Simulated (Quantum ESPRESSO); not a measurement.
# Band extrema and thermoelectric coefficients of InP (6H polytype, cell built by hand), part 4 of 7

Wanted: the gap, valleys, effective masses and constant-relaxation-time transport of InP (6H polytype, cell built by hand).

Quantum ESPRESSO 7.5; DFT PBEsol, scalar-relativistic, plane waves, GBRV ultrasoft pseudopotentials.

So far, gap on the ground-state mesh (eV): step 2 (a first look on a coarse mesh) 0.591; step 3 (relaxing the structure) 0.620. The relaxed cell has a = 4.140, c = 20.316 Å (conventional setting).

### Step 5. Band mesh and path

A mesh of 12×12×2 points at fixed density shows where the extrema lie and feeds the interpolation.

Input file nscf.in:

```
&control
  verbosity = 'high'
   calculation = 'nscf'
   prefix = 'x'
   outdir = './tmp'
   pseudo_dir = './pseudo'
/
&system
  nbnd = 72
   ibrav = 0
   nat = 12
   ntyp = 2
   ecutwfc = 40.0
   ecutrho = 240.0
   occupations = 'fixed'
/
&electrons
  diago_full_acc = .true.
  diago_thr_init = 1.0d-9
   conv_thr = 1.0d-12
   mixing_beta = 0.7
   electron_maxstep = 100
/
ATOMIC_SPECIES
 In    114.8180  In.upf
 P      30.9738  P.upf
CELL_PARAMETERS angstrom
     4.139915537    0.000000000    0.000000000
    -2.069957769    3.585272024    0.000000000
     0.000000000    0.000000000   20.316180135
ATOMIC_POSITIONS crystal
 In     0.000000000   0.000000000  -0.000012674
 In     0.333333333   0.666666667   0.166807125
 In     0.666666667   0.333333333   0.333276980
 In     0.000000000   0.000000000   0.499987326
 In     0.666666667   0.333333333   0.666807125
 In     0.333333333   0.666666667   0.833276980
 P      0.000000000   0.000000000   0.125203847
 P      0.333333333   0.666666667   0.291624052
 P      0.666666667   0.333333333   0.458100670
 P      0.000000000   0.000000000   0.625203847
 P      0.666666667   0.333333333   0.791624051
 P      0.333333333   0.666666667   0.958100670
K_POINTS automatic
 12 12 2 0 0 0
```

The run is started by

```console
> OMP_NUM_THREADS=1 mpirun -n 4 pw.x -nk 4 -in nscf.in > nscf.out
```

The program printed:

```text
[banner, memory and clock lines left out]
Program PWSCF v.7.5

     Atomic positions and unit cell read from directory:
     ./tmp/x.save/

     Message from routine setup:
     using ibrav=0 with symmetry is DISCOURAGED, use correct ibrav instead

     G-vector sticks info

     bravais-lattice index     =            0
     lattice parameter (alat)  =       7.8233  a.u.
     unit-cell volume          =    2034.9430 (a.u.)^3
     number of atoms/cell      =           12
     number of atomic types    =            2
     number of electrons       =       108.00
     number of Kohn-Sham states=           72
     kinetic-energy cutoff     =      40.0000  Ry
     charge density cutoff     =     240.0000  Ry
     Exchange-correlation= SLA  PW   PSX  PSC
                           (   1   4  10   8   0   0   0)

     celldm(1)=   7.823307  celldm(2)=   0.000000  celldm(3)=   0.000000
     celldm(4)=   0.000000  celldm(5)=   0.000000  celldm(6)=   0.000000

     crystal axes: (cart. coord. in units of alat)
               a(1) = (   1.000000   0.000000   0.000000 )
               a(2) = (  -0.500000   0.866025   0.000000 )
               a(3) = (   0.000000   0.000000   4.907390 )

     reciprocal axes: (cart. coord. in units 2 pi/alat)
               b(1) = (  1.000000  0.577350 -0.000000 )
               b(2) = (  0.000000  1.154701  0.000000 )
               b(3) = (  0.000000 -0.000000  0.203774 )

     PseudoPot. # 1 for In read from file:
     ./pseudo/In.upf
     Pseudo is Ultrasoft + core correction, Zval = 13.0
     Using radial grid of  889 points,  6 beta functions with:
                l(1) =   0
                l(2) =   0
                l(3) =   1
                l(4) =   1
                l(5) =   2
                l(6) =   2
     Q(r) pseudized with  6 coefficients,  rinner =    1.400   1.400   1.400
                                                       1.400   1.400

     PseudoPot. # 2 for P  read from file:
     ./pseudo/P.upf
     Pseudo is Ultrasoft + core correction, Zval =  5.0
     Using radial grid of  903 points,  6 beta functions with:
                l(1) =   0
                l(2) =   0
                l(3) =   1
                l(4) =   1
                l(5) =   2
                l(6) =   2
     Q(r) pseudized with  8 coefficients,  rinner =    1.300   1.300   1.300
                                                       1.300   1.300

     atomic species   valence    mass     pseudopotential
     In               13.00   114.81800     In( 1.00)
     P                 5.00    30.97380     P ( 1.00)

     12 Sym. Ops. (no inversion) found ( 6 have fractional translation)

   Cartesian axes

     site n.     atom                  positions (alat units)
         1        In     tau(   1) = (   0.0000000   0.0000000  -0.0000622  )
         2        In     tau(   2) = (  -0.0000000   0.5773503   0.8185876  )
         3        In     tau(   3) = (   0.5000000   0.2886751   1.6355201  )
         4        In     tau(   4) = (   0.0000000   0.0000000   2.4536328  )
         5        In     tau(   5) = (   0.5000000   0.2886751   3.2722826  )
         6        In     tau(   6) = (  -0.0000000   0.5773503   4.0892151  )
         7        P      tau(   7) = (   0.0000000   0.0000000   0.6144241  )
         8        P      tau(   8) = (  -0.0000000   0.5773503   1.4311130  )
         9        P      tau(   9) = (   0.5000000   0.2886751   2.2480787  )
        10        P      tau(  10) = (   0.0000000   0.0000000   3.0681191  )
        11        P      tau(  11) = (   0.5000000   0.2886751   3.8848080  )
        12        P      tau(  12) = (  -0.0000000   0.5773503   4.7017737  )

   Crystallographic axes

     site n.     atom                  positions (cryst. coord.)
         1        In     tau(   1) = (  0.0000000  0.0000000 -0.0000127  )
         2        In     tau(   2) = (  0.3333333  0.6666667  0.1668071  )
         3        In     tau(   3) = (  0.6666667  0.3333333  0.3332770  )
         4        In     tau(   4) = (  0.0000000  0.0000000  0.4999873  )
         5        In     tau(   5) = (  0.6666667  0.3333333  0.6668071  )
         6        In     tau(   6) = (  0.3333333  0.6666667  0.8332770  )
         7        P      tau(   7) = (  0.0000000  0.0000000  0.1252038  )
         8        P      tau(   8) = (  0.3333333  0.6666667  0.2916241  )
         9        P      tau(   9) = (  0.6666667  0.3333333  0.4581007  )
        10        P      tau(  10) = (  0.0000000  0.0000000  0.6252038  )
        11        P      tau(  11) = (  0.6666667  0.3333333  0.7916241  )
        12        P      tau(  12) = (  0.3333333  0.6666667  0.9581007  )

     number of k points=    38
                       cart. coord. in units 2pi/alat
        k(    1) = (   0.0000000   0.0000000   0.0000000), wk =   0.0069444
        k(    2) = (   0.0000000   0.0000000  -0.1018872), wk =   0.0069444
        k(    3) = (   0.0000000   0.0962250   0.0000000), wk =   0.0416667
        k(    4) = (   0.0000000   0.0962250  -0.1018872), wk =   0.0416667
        k(    5) = (   0.0000000   0.1924501   0.0000000), wk =   0.0416667
        k(    6) = (   0.0000000   0.1924501  -0.1018872), wk =   0.0416667
        [...]

                       cryst. coord.
        k(    1) = (   0.0000000   0.0000000   0.0000000), wk =   0.0069444
        k(    2) = (   0.0000000   0.0000000  -0.5000000), wk =   0.0069444
        k(    3) = (   0.0000000   0.0833333   0.0000000), wk =   0.0416667
        k(    4) = (   0.0000000   0.0833333  -0.5000000), wk =   0.0416667
        k(    5) = (   0.0000000   0.1666667   0.0000000), wk =   0.0416667
        k(    6) = (   0.0000000   0.1666667  -0.5000000), wk =   0.0416667
        [...]

     Dense  grid:   127851 G-vectors     FFT dimensions: (  40,  40, 192)

     Smooth grid:    69587 G-vectors     FFT dimensions: (  32,  32, 160)

     Dynamical RAM for                 wfc:       9.55 MB

     Dynamical RAM for     wfc (w. buffer):       9.55 MB

     Dynamical RAM for           str. fact:       3.90 MB

     Dynamical RAM for           local pot:       0.00 MB

     Dynamical RAM for          nlocal pot:      28.65 MB

     Dynamical RAM for                qrad:       2.49 MB

     Dynamical RAM for          rho,v,vnew:      12.88 MB

     Dynamical RAM for           G-vectors:       7.85 MB

     Dynamical RAM for          h,s,v(r/c):       0.95 MB

     Dynamical RAM for          <psi|beta>:       0.24 MB

     Dynamical RAM for                 psi:      19.10 MB

     Dynamical RAM for                hpsi:      19.10 MB

     Dynamical RAM for                spsi:      19.10 MB

     Dynamical RAM for      wfcinit/wfcrot:      19.22 MB

     Dynamical RAM for           addusdens:      95.10 MB

     The potential is recalculated from file :
     ./tmp/x.save/charge-density

     Starting wfcs are   78 randomized atomic wfcs

     Band Structure Calculation
     Davidson diagonalization with overlap

     Computing kpt #:     1  of    10 on this pool

     Computing kpt #:     2  of    10 on this pool

     Computing kpt #:     3  of    10 on this pool

     Computing kpt #:     4  of    10 on this pool

     Computing kpt #:     5  of    10 on this pool

     Computing kpt #:     6  of    10 on this pool

     Computing kpt #:     7  of    10 on this pool

     Computing kpt #:     8  of    10 on this pool

     Computing kpt #:     9  of    10 on this pool

     Computing kpt #:    10  of    10 on this pool

     ethr =  1.00E-09,  avg # of iterations = 58.6

     End of band structure calculation

          k = 0.0000 0.0000 0.0000 (  8663 PWs)   bands (ev):

    -7.3809  -7.3538  -7.3494  -7.2933  -7.2869  -7.2572  -7.2560  -7.2560
    -7.2509  -7.2509  -7.2394  -7.2394  -7.2314  -7.2314  -7.2238  -7.2238
    -7.2209  -7.2209  -7.1084  -7.1084  -7.1083  -7.1083  -7.1029  -7.1029
    -7.1003  -7.1003  -7.0884  -7.0884  -7.0856  -7.0856  -4.6652  -4.3519
    -4.3446  -3.5299  -3.5203  -2.9041   1.0899   2.2698   2.2815   4.6631
     4.6783   5.9074   5.9074   6.1070   6.1070   6.1246   6.1246   6.5976
     6.5976   6.6248   6.6248   6.8849   6.9232   6.9232   7.5431   8.2214
     8.3438   8.5192   8.6063   8.7797  10.8685  10.8685  10.9636  11.1655
    11.1655  11.2377  11.2792  11.3578  11.3578  11.5634  11.5634  11.8510

          k = 0.0000 0.0000-0.1019 (  8670 PWs)   bands (ev):

    -7.3733  -7.3733  -7.3216  -7.3216  -7.2661  -7.2661  -7.2539  -7.2539
    -7.2539  -7.2539  -7.2353  -7.2353  -7.2353  -7.2353  -7.2220  -7.2220
    -7.2220  -7.2220  -7.1083  -7.1083  -7.1083  -7.1083  -7.1018  -7.1018
    -7.1018  -7.1018  -7.0869  -7.0869  -7.0869  -7.0869  -4.5843  -4.5843
    -3.9789  -3.9789  -3.0968  -3.0968   1.4256   1.4256   3.4077   3.4077
     5.9463   5.9463   5.9612   5.9612   5.9612   5.9612   6.3473   6.3473
     6.3473   6.3473   6.8336   6.8336   6.8336   6.8336   8.2336   8.2336
[...]
k = 0.0000 0.0962 0.0000 (  8661 PWs)   bands (ev):

[...]
k = 0.0000 0.0962-0.1019 (  8672 PWs)   bands (ev):

[...]
[... levels at further points cut ...]
          k = 0.3333 0.5774-0.1019 (  8736 PWs)   bands (ev):

[...]
-7.2032  -7.2032  -7.1898  -7.1898  -7.1807  -7.1807  -7.1745  -7.1745
    -7.1724  -7.1724  -7.1214  -7.1214  -7.1183  -7.1183  -7.1088  -7.1088
    -7.1022  -7.1022  -7.0890  -7.0890  -7.0874  -7.0874  -2.4001  -2.4001
    -2.3800  -2.3800  -2.3725  -2.3725   1.2484   1.2484   1.3417   1.3417
     1.4621   1.4621   3.2743   3.2743   3.5750   3.5750   3.9242   3.9242
     4.7661   4.7661   5.0113   5.0113   5.1782   5.1782   9.7473   9.7473
     9.7847   9.7847   9.8769   9.8769  11.3386  11.3386  11.7005  11.7005
    12.1173  12.1173  12.6472  12.6472  12.8326  12.8326  13.0889  13.0889

     highest occupied, lowest unoccupied level (ev):     6.9232    7.5431

     XML data file, pseudopotentials, collected wavefunctions
```

The job ended after 3.4 min (4 MPI ranks of Arm Neoverse V1, shared host; peak memory 0.18 GiB).

This step gave:

```yaml
gap_on_the_band_mesh: 0.6198 eV
```

(Continued in part 5 of 7.)

[Launcher and loader lines and one remark on files are left out of these logs.]

[Logs are printed without paths, hosts, clocks, repeated set-up lines and the standing remarks that a program may print on its own settings, such as how far it seeks lower states.]

[Hosts, paths, dates, database ids (printed as entryN), source tags and the programs' standing remarks are cut or masked in the printed files.]
